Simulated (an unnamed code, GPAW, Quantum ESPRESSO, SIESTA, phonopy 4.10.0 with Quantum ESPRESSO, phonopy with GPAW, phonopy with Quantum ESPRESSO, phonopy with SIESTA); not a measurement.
**KSnICl2 (P4/mmm): zone-centre modes from displaced atoms**

Aim: the zone-centre modes of KSnICl2 (P4/mmm) from the forces on displaced atoms, in more than one program.

Method: DFT LDA, plane waves, GBRV ultrasoft pseudopotentials (first level), in Quantum ESPRESSO 7.5.

The structure was built from a prototype and need not be the compound's stable phase.

## 1. Starting point

The structure is tetragonal, space group P4/mmm (No. 123). The conventional cell has a = 5.568 Å, b = 5.568 Å, c = 5.568 Å, α = 90.00°, β = 90.00°, γ = 90.00°. Nearest to K lie 8 Cl at 3.94 Å and 4 I at 3.94 Å. Nearest to Sn lie 4 Cl at 2.78 Å and 2 I at 2.78 Å. Nearest to Cl lie 2 Sn at 2.78 Å and 4 K at 3.94 Å. I has 2 Sn at 2.78 Å and 4 K at 3.94 Å nearest. Farther neighbours and most contacts between anions are not listed.

## 2. A first look

A cheap run with smearing and empty bands tells whether the crystal has a gap, which sets the smearing width and the k meshes later on.

This step: DFT LDA, scalar-relativistic, plane waves, PAW; PAW set soft_1 (unnamed code).

Contents of input.yaml:

```yaml
crystal:
  lattice:
    - [5.5678, 0.0, 0.0]
    - [0.0, 5.5678, 0.0]
    - [0.0, 0.0, 5.5678]
  atoms:
    - { symbol: K, position: [0.0, 0.0, 0.0] }
    - { symbol: Sn, position: [0.5, 0.5, 0.5] }
    - { symbol: Cl, position: [0.5, 0.0, 0.5] }
    - { symbol: Cl, position: [0.0, 0.5, 0.5] }
    - { symbol: I, position: [0.5, 0.5, 0.0] }
kpoints:
  mp_grid: { grid: [4, 4, 4] }
hamiltonian:
  xc: lda
  pseudopotentials: { kind: paw, paw: { folder: soft_1 }, xc_functional: pbe }
scf:
  occupations: { method: gaussian, width: 0.1 }
output:
  forces: true
  stress: true
  eigenvalues: true
```

Launch:

```sh
$ dft run input.yaml --threads 4 --pin off --max-ram 9216MiB --backend cpu --events-out ev --progress --plain --runs-dir out
```

Numbers of over 12 decimals in the logs are rounded to 6 here.

What it wrote:

```text
Engine: dft, aarch64-unknown-linux-gnu
Pseudopotentials: kind: paw
Pseudopotential: K, paw, valence charge 9, recommended cutoff 420 eV (normal), soft_1/K.paw
Pseudopotential: Sn, paw, valence charge 14, recommended cutoff 420 eV (normal), soft_1/Sn.paw
Pseudopotential: Cl, paw, valence charge 7, recommended cutoff 420 eV (normal), soft_1/Cl.paw
Pseudopotential: I, paw, valence charge 17, recommended cutoff 420 eV (normal), soft_1/I.paw
Functional definition: SPW92
  exchange = slater_x
  correlation = pw_c
Crystal: 5 atoms, lattice volume = 172.604 Å³
Basis set: ecut = 420 eV, 3407 PW (Γ)
Bands: 33, of which v1, the nominal top of the filled ones, is band 27 counted from 1 (26 counted from 0)
Symmetry: 16 space group operations
Space group: P4/mmm (ITA 123), of the structure as read, at distance tolerance 5.6e-5 Å
k-points: 18 of 64
Non-local potential: K, projectors of the file, l = 0: 3, l = 1: 2, l = 2: 2
[...]
--- Forces (eV/Å), atoms counted from 1 ---
  atom   1  K     -0.00000000    -0.00000000     0.00000000
  atom   2  Sn     0.00000000     0.00000000     0.00000000
  atom   3  Cl    -0.00000000     0.00000000     0.00000000
  atom   4  Cl     0.00000000     0.00000000     0.00000000
  atom   5  I      0.00000000    -0.00000000     0.00000000
  max |Σ_I F_I| component: 1.93e-29 eV/Å
--- Stress (GPa, compression-positive) ---
       -1.682781       0.000000       0.000000
        0.000000      -1.682781       0.000000
        0.000000       0.000000       7.566338
  P = ⅓ Tr σ = 1.4003 GPa (14.003 kbar)
--- Band table (eV; the first three rows and the last of 18) ---
  k-point 0: bands = [... 23 lower, 1.6570, 1.8543, 2.1789, 2.1789, 6.4338, 8.1924, 8.8846, 9.0120, ... 2 higher]
  k-point 1: bands = [... 23 lower, 1.6519, 1.9822, 1.9822, 2.4305, 6.9637, 8.6317, 8.9287, 8.9699, ... 2 higher]
  k-point 2: bands = [... 23 lower, 1.6473, 1.7786, 1.7786, 4.4236, 6.6204, 8.0375, 8.5955, 8.9294, ... 2 higher]
  k-point 17: bands = [... 23 lower, 2.0899, 2.5932, 2.5932, 5.5023, 5.5023, 6.0168, 6.0924, 7.4530, ... 2 higher]
[key lines of the parts left out:]
SCF converged after 9 iterations
Free energy (F): -16825.060653 eV
Fermi energy:    5.502370 eV
```

Run time: 1.7 s. Hardware: 4 threads of Arm Neoverse V2, shared host; peak memory 0.43 GiB; 6.4 s of CPU time.

Numbers from this step:

* pressure: 1.400 GPa
* volume per atom: 34.52 Å³
* gap on the k-mesh: 0 eV

No gap opens on this mesh, so smearing is kept; the start stands at 1.4 GPa.

## 3. The level's own cell, Quantum ESPRESSO LDA

A level has its own equilibrium cell, which is sought here; levels that aren't relaxed below take the first one's cell. Plane waves with GBRV ultrasoft potentials: the basis doesn't move with the atoms and converges with the cutoff.

This step: DFT LDA, plane waves, GBRV ultrasoft pseudopotentials (Quantum ESPRESSO 7.5).

Contents of relax.py:

```python
import os
import numpy as np
from ase.io import read, write
from ase.calculators.espresso import Espresso, EspressoProfile
from ase.constraints import FixSymmetry
from ase.optimize import BFGS
from ase.filters import FrechetCellFilter

def calculator(label):
    return Espresso(profile=EspressoProfile(command='mpirun -n 4 pw.x -nk 4', pseudo_dir=os.path.abspath('pseudo')), directory=label,
                    pseudopotentials={'K': 'K.upf', 'Sn': 'Sn.upf', 'Cl': 'Cl.upf', 'I': 'I.upf'}, kpts=(6, 6, 6),
                    input_data=dict(ecutwfc=54.0, ecutrho=324.0, occupations='smearing', smearing='fd', degauss=0.00735, conv_thr=1e-10,
                                    mixing_beta=0.7, electron_maxstep=200, tprnfor=True, tstress=True, disk_io='none'))

atoms = read('POSCAR')
atoms.set_constraint(FixSymmetry(atoms, symprec=1e-3))
atoms.calc = calculator('relax')
opt = BFGS(FrechetCellFilter(atoms), trajectory='relax.traj')
if not opt.run(fmax=0.002, steps=80):
    raise RuntimeError('relaxation not converged')
print('cell', atoms.cell.cellpar().round(4), 'volume per atom', round(atoms.get_volume() / len(atoms), 4))
```

Contents of POSCAR:

```
K  Sn Cl I 
 1.0000000000000000
     5.5678000000000001    0.0000000000000000    0.0000000000000000
     0.0000000000000000    5.5678000000000001    0.0000000000000000
     0.0000000000000000    0.0000000000000000    5.5678000000000001
 K   Sn  Cl  I  
   1   1   2   1
Direct
  0.0000000000000000  0.0000000000000000  0.0000000000000000
  0.5000000000000000  0.5000000000000000  0.5000000000000000
  0.5000000000000000  0.0000000000000000  0.5000000000000000
  0.0000000000000000  0.5000000000000000  0.5000000000000000
  0.5000000000000000  0.5000000000000000  0.0000000000000000
```

Launch:

```sh
$ python relax.py
```

What it wrote:

```text
[banners, grids, parts of the stress and lines that vanish by symmetry left out]
[clock times left out]
Step          Energy          fmax
BFGS:    0    -4728.241726        1.497551
BFGS:    1    -4728.278577        1.400989
BFGS:    2    -4728.526989        0.603123
BFGS:    3    -4728.622116        0.209495
[...]
BFGS:    9    -4728.631603        0.009428
BFGS:   10    -4728.631674        0.001886
cell [ 5.3504  5.3504  6.0808 90.     90.     90.    ] volume per atom 34.814
```

Step by step:

| step | energy less that of the first step (eV) | volume (Å³) |
| --- | --- | --- |
| 1 | 0.0000 | 172.60 |
| 2 | -0.0369 | 172.91 |
| 3 | -0.2853 | 175.57 |
| 4 | -0.3804 | 177.81 |
| 5 | -0.3877 | 178.24 |
| 6 | -0.3888 | 178.14 |
| 7 | -0.3899 | 177.57 |
| 8 | -0.3906 | 176.27 |
| 9 | -0.3903 | 174.73 |
| 10 | -0.3899 | 174.04 |
| 11 | -0.3899 | 174.07 |

| conventional cell, symmetrised | before | after | change |
| --- | --- | --- | --- |
| a (Å) | 5.568 | 5.350 | -3.9 % |
| b (Å) | 5.568 | 5.350 | -3.9 % |
| c (Å) | 5.568 | 6.081 | +9.2 % |
| volume (Å³/atom) | 34.52 | 34.81 | +0.8 % |

Final coordinates:

```
CELL_PARAMETERS angstrom
5.35036 0.00000 0.00000
0.00000 5.35036 0.00000
0.00000 0.00000 6.08077
ATOMIC_POSITIONS crystal
K 0.00000 0.00000 0.00000
Sn 0.50000 0.50000 0.50000
Cl 0.50000 0.00000 0.50000
Cl 0.00000 0.50000 0.50000
I 0.50000 0.50000 0.00000
```

Worked out from the results:

- volume per atom: 34.81 Å³

The cutoff is raised for this step, since the stress converges more slowly than the forces and a low one would shrink the cell.

## 4. Displaced cells, Quantum ESPRESSO LDA (own cell)

At the zone centre all cells move alike, so single atoms of the unit cell are moved, by 0.01 Å along the few directions that symmetry leaves unlike.

Contents of forces.py:

```python
import os
import numpy as np
from ase.io import read, write
from ase.calculators.espresso import Espresso, EspressoProfile
from glob import glob

def calculator(label):
    return Espresso(profile=EspressoProfile(command='mpirun -n 4 pw.x -nk 4', pseudo_dir=os.path.abspath('pseudo')), directory=label,
                    pseudopotentials={'K': 'K.upf', 'Sn': 'Sn.upf', 'Cl': 'Cl.upf', 'I': 'I.upf'}, kpts=(6, 6, 6),
                    input_data=dict(ecutwfc=40.0, ecutrho=240.0, occupations='smearing', smearing='fd', degauss=0.00735, conv_thr=1e-10,
                                    mixing_beta=0.7, electron_maxstep=200, tprnfor=True, tstress=False, disk_io='none'))

forces = []
for name in sorted(glob('POSCAR-*')):
    atoms = read(name, format='vasp')
    atoms.calc = calculator(name.replace('POSCAR', 'disp'))
    forces.append(atoms.get_forces())
    print(name, 'energy', round(atoms.get_potential_energy(), 6), 'eV  largest force', round(float(abs(forces[-1]).max()), 5), 'eV/A', flush=True)
np.save('forces.npy', np.array(forces))
```

Contents of POSCAR:

```
K  Sn Cl I 
 1.0000000000000000
     5.3503583999999993    0.0000000000000000    0.0000000000000000
     0.0000000000000000    5.3503583999999993    0.0000000000000000
     0.0000000000000000    0.0000000000000000    6.0807659999999997
 K   Sn  Cl  I  
   1   1   2   1
Direct
  0.0000000000000000  0.0000000000000000  0.0000000000000000
  0.5000000000000000  0.5000000000000000  0.5000000000000000
  0.5000000000000000  0.0000000000000000  0.5000000000000000
  0.0000000000000000  0.5000000000000000  0.5000000000000000
  0.5000000000000000  0.5000000000000000  0.0000000000000000
```

Contents of displace.py:

```python
import phonopy
from phonopy.interface.calculator import read_crystal_structure, write_supercells_with_displacements

cell, info = read_crystal_structure('POSCAR', interface_mode='vasp')
ph = phonopy.Phonopy(cell, supercell_matrix=[1, 1, 1], primitive_matrix='P')
ph.generate_displacements(distance=0.01)
write_supercells_with_displacements('vasp', ph.supercell, ph.supercells_with_displacements)
ph.save('phonopy_disp.yaml')
print(len(ph.supercells_with_displacements), 'displaced supercells of', len(ph.supercell), 'atoms')
```

Launch:

```sh
$ python displace.py
$ python forces.py
```

What it wrote:

```text
POSCAR-001 energy -4728.473108 eV  largest force 0.00349 eV/A
POSCAR-002 energy -4728.472992 eV  largest force 0.02405 eV/A
POSCAR-003 energy -4728.473103 eV  largest force 0.00895 eV/A
POSCAR-004 energy -4728.473009 eV  largest force 0.0191 eV/A
```

The largest force components lie between 0.0035 and 0.024 eV/Å; forces this small want a tight SCF. The forces are taken at 40 Ry, well under the cutoff of the relaxation, so they carry a larger basis error.

## 5. Force constants by phonopy, Quantum ESPRESSO LDA (own cell)

Forces over shifts give the constants, symmetry fills in the rest, and the drift of the forces is removed so that the acoustic modes vanish at Γ.

Contents of phonons.py:

```python
import numpy as np
import phonopy

ph = phonopy.load('phonopy_disp.yaml', produce_fc=False, is_nac=False)
f = np.load('forces.npy')
ph.forces = f - f.mean(axis=1, keepdims=True)
ph.produce_force_constants()
ph.symmetrize_force_constants()
ph.run_qpoints([[0, 0, 0]])
print('THz', np.round(ph.qpoints.frequencies[0], 3))
ph.set_irreps([0, 0, 0], degeneracy_tolerance=0.05)
ph.show_irreps()
```

Launch:

```sh
$ python phonons.py
```

What it wrote:

```text
THz [-2.258 -1.245 -1.245 -1.217 -0.    -0.     0.     1.05   1.05   1.451
  1.686  1.686  3.309  3.715  3.715]

-------------------------------
  Irreducible representations
-------------------------------
q-point: [0. 0. 0.]
Point group: 4/mmm
Point group at q-point: 4/mmm

Original rotation matrices:

     1         2         3         4         5         6
 --------  --------  --------  --------  --------  --------
  1  0  0  -1  0  0   0 -1  0   0  1  0  -1  0  0   1  0  0
  0  1  0   0 -1  0   1  0  0  -1  0  0   0 -1  0   0  1  0
  0  0  1   0  0 -1   0  0  1   0  0 -1   0  0  1   0  0 -1

     7         8         9        10        11        12
 --------  --------  --------  --------  --------  --------
  0  1  0   0 -1  0   1  0  0  -1  0  0   0 -1  0   0  1  0
 -1  0  0   1  0  0   0 -1  0   0  1  0  -1  0  0   1  0  0
  0  0  1   0  0 -1   0  0 -1   0  0  1   0  0 -1   0  0  1

    13        14        15        16
 --------  --------  --------  --------
 -1  0  0   1  0  0   0  1  0   0 -1  0
  0  1  0   0 -1  0   1  0  0  -1  0  0
  0  0 -1   0  0  1   0  0 -1   0  0  1

Transformation matrix:

 1.000  0.000  0.000
 0.000  1.000  0.000
 0.000  0.000  1.000

Rotation matrices after transformation matrix:

     E         i        C4        S4        C2        sgh
 --------  --------  --------  --------  --------  --------
  1  0  0  -1  0  0   0 -1  0   0  1  0  -1  0  0   1  0  0
  0  1  0   0 -1  0   1  0  0  -1  0  0   0 -1  0   0  1  0
  0  0  1   0  0 -1   0  0  1   0  0 -1   0  0  1   0  0 -1

    C4        S4        C2'       sgv      C2''       sgd
 --------  --------  --------  --------  --------  --------
  0  1  0   0 -1  0   1  0  0  -1  0  0   0 -1  0   0  1  0
 -1  0  0   1  0  0   0 -1  0   0  1  0  -1  0  0   1  0  0
  0  0  1   0  0 -1   0  0 -1   0  0  1   0  0 -1   0  0  1

    C2'       sgv      C2''       sgd
 --------  --------  --------  --------
 -1  0  0   1  0  0   0  1  0   0 -1  0
  0  1  0   0 -1  0   1  0  0  -1  0  0
  0  0 -1   0  0  1   0  0 -1   0  0  1

Character table:

  1 (  -2.258): A2u
    ( 1,   0.0) ( 1, 180.0) ( 1,   0.0) ( 1, 180.0) ( 1,   0.0) ( 1, 180.0)
    ( 1,   0.0) ( 1, 180.0) ( 1, 180.0) ( 1,   0.0) ( 1, 180.0) ( 1,   0.0)
    ( 1, 180.0) ( 1,   0.0) ( 1, 180.0) ( 1,   0.0)

  2 (  -1.245): Not found. Try adjusting tolerance value in IRREPS.
    ( 3,   0.0) ( 3, 180.0) ( 1, 180.0) ( 1,   0.0) ( 1, 180.0) ( 1,   0.0)
    ( 1, 180.0) ( 1,   0.0) ( 1, 180.0) ( 1,   0.0) ( 1,   0.0) ( 1, 180.0)
    ( 1, 180.0) ( 1,   0.0) ( 1,   0.0) ( 1, 180.0)

  5 (  -0.000): Not found. Try adjusting tolerance value in IRREPS.
    ( 3,   0.0) ( 3, 180.0) ( 1,   0.0) ( 1, 180.0) ( 1, 180.0) ( 1,   0.0)
    ( 1,   0.0) ( 1, 180.0) ( 1, 180.0) ( 1,   0.0) ( 1, 180.0) ( 1,   0.0)
    ( 1, 180.0) ( 1,   0.0) ( 1, 180.0) ( 1,   0.0)

  8 (   1.050): Eu
    ( 2,   0.0) ( 2, 180.0) ( 0,   0.0) ( 0,   0.0) ( 2, 180.0) ( 2,   0.0)
    ( 0,   0.0) ( 0,   0.0) ( 0,   0.0) ( 0,   0.0) ( 0,   0.0) ( 0,   0.0)
    ( 0,   0.0) ( 0,   0.0) ( 0,   0.0) ( 0,   0.0)

 10 (   1.451): A2u
    ( 1,   0.0) ( 1, 180.0) ( 1,   0.0) ( 1, 180.0) ( 1,   0.0) ( 1, 180.0)
    ( 1,   0.0) ( 1, 180.0) ( 1, 180.0) ( 1,   0.0) ( 1, 180.0) ( 1,   0.0)
    ( 1, 180.0) ( 1,   0.0) ( 1, 180.0) ( 1,   0.0)

 11 (   1.686): Eu
    ( 2,   0.0) ( 2, 180.0) ( 0,   0.0) ( 0,   0.0) ( 2, 180.0) ( 2,   0.0)
    ( 0,   0.0) ( 0,   0.0) ( 0,   0.0) ( 0,   0.0) ( 0,   0.0) ( 0,   0.0)
    ( 0,   0.0) ( 0,   0.0) ( 0,   0.0) ( 0,   0.0)

 13 (   3.309): A2u
    ( 1,   0.0) ( 1, 180.0) ( 1,   0.0) ( 1, 180.0) ( 1,   0.0) ( 1, 180.0)
    ( 1,   0.0) ( 1, 180.0) ( 1, 180.0) ( 1,   0.0) ( 1, 180.0) ( 1,   0.0)
    ( 1, 180.0) ( 1,   0.0) ( 1, 180.0) ( 1,   0.0)

 14 (   3.715): Eu
    ( 2,   0.0) ( 2, 180.0) ( 0,   0.0) ( 0,   0.0) ( 2, 180.0) ( 2,   0.0)
    ( 0,   0.0) ( 0,   0.0) ( 0,   0.0) ( 0,   0.0) ( 0,   0.0) ( 0,   0.0)
    ( 0,   0.0) ( 0,   0.0) ( 0,   0.0) ( 0,   0.0)
```

Worked out from the results:

- highest optical zone-centre mode (no LO-TO term): 123.9 cm⁻¹
- lowest optical zone-centre mode: -75.32 cm⁻¹

No LO-TO term; unit eigenvectors of the mass-weighted matrix. Modes at Γ, with each element's share of the kinetic energy (negative means imaginary):

| mode | frequency (cm⁻¹) | K % | Sn % | Cl % | I % |
| --- | --- | --- | --- | --- | --- |
| 1 | -75.3 | 67 | 0 | 33 | 0 |
| 2 | -41.5 | 40 | 2 | 54 | 4 |
| 3 | -41.5 | 40 | 2 | 54 | 4 |
| 4 | -40.6 | 0 | 0 | 100 | 0 |
| 5 | 0.0 | 11 | 33 | 20 | 36 |
| 6 | 0.0 | 11 | 33 | 20 | 36 |
| 7 | 0.0 | 11 | 33 | 20 | 36 |
| 8 | 35.0 | 29 | 9 | 5 | 57 |
| 9 | 35.0 | 29 | 9 | 5 | 57 |
| 10 | 48.4 | 22 | 8 | 46 | 24 |
| 11 | 56.2 | 20 | 35 | 41 | 4 |
| 12 | 56.2 | 20 | 35 | 41 | 4 |
| 13 | 110.4 | 0 | 58 | 1 | 40 |
| 14 | 123.9 | 0 | 21 | 79 | 0 |
| 15 | 123.9 | 0 | 21 | 79 | 0 |

Displacements in mode 1 (-75.3 cm⁻¹), the largest set to 1:
```
K1   0.00  0.00  1.00
Sn2  0.00  0.00 -0.02
Cl3  0.00  0.00 -0.52
Cl4  0.00  0.00 -0.52
I5   0.00  0.00  0.00
```

Displacements in mode 3 (-41.5 cm⁻¹), the largest set to 1:
```
K1   0.02 -0.82  0.00
Sn2  0.00  0.11  0.00
Cl3 -0.03  0.05  0.00
Cl4  0.00  1.00  0.00
I5   0.00 -0.14  0.00
```

The lowest optical mode at Γ is imaginary, 75i cm⁻¹.

## 6. Displaced cells, GPAW LDA

Plane waves don't move with the atoms and converge with the cutoff; the PAW setups add fixed atomic parts.

This step: DFT LDA, scalar-relativistic, plane waves, GPAW PAW setups (GPAW 26.7.0).

Contents of forces.py:

```python
import os
import numpy as np
from ase.io import read, write
from gpaw import GPAW, PW, FermiDirac
from glob import glob
from ase.parallel import parprint, world

def calculator(label):
    return GPAW(mode=PW(500), xc='LDA', kpts={'size': (8, 8, 6), 'gamma': True}, occupations=FermiDirac(0.1),
                convergence={'forces': 1e-4, 'density': 1e-7}, maxiter=200, txt=label + '.txt')

forces = []
for name in sorted(glob('POSCAR-*')):
    atoms = read(name, format='vasp')
    atoms.calc = calculator(name.replace('POSCAR', 'disp'))
    forces.append(atoms.get_forces())
    parprint(name, 'energy', round(atoms.get_potential_energy(), 6), 'eV  largest force', round(float(abs(forces[-1]).max()), 5), 'eV/A', flush=True)
if world.rank == 0:
    np.save('forces.npy', np.array(forces))
```

POSCAR is that of step 4.

displace.py is that of step 4.

Launch:

```sh
$ python displace.py
$ mpirun -n 4 gpaw python forces.py
```

What it wrote:

```text
POSCAR-001 energy -18.231838 eV  largest force 0.00349 eV/A
POSCAR-002 energy -18.231696 eV  largest force 0.02412 eV/A
POSCAR-003 energy -18.231805 eV  largest force 0.00851 eV/A
POSCAR-004 energy -18.231751 eV  largest force 0.01884 eV/A
```

Numbers from this step:

* net force left over, by displaced cell: 1.00e-5, 3.00e-5, 1.00e-5, 0 eV/Å

The largest force components lie between 0.0035 and 0.024 eV/Å; forces this small want a tight SCF.

(Continued in part 2 of 2.)

[Host names and launcher messages were left out of these logs when they were recorded.]

[Logs are printed without paths, hosts, clocks, repeated set-up lines and the standing remarks that a program may print on its own settings, such as how far it seeks lower states.]

[Hosts, paths, dates, database ids (printed as entryN), source tags and the programs' standing remarks are cut or masked in the printed files.]
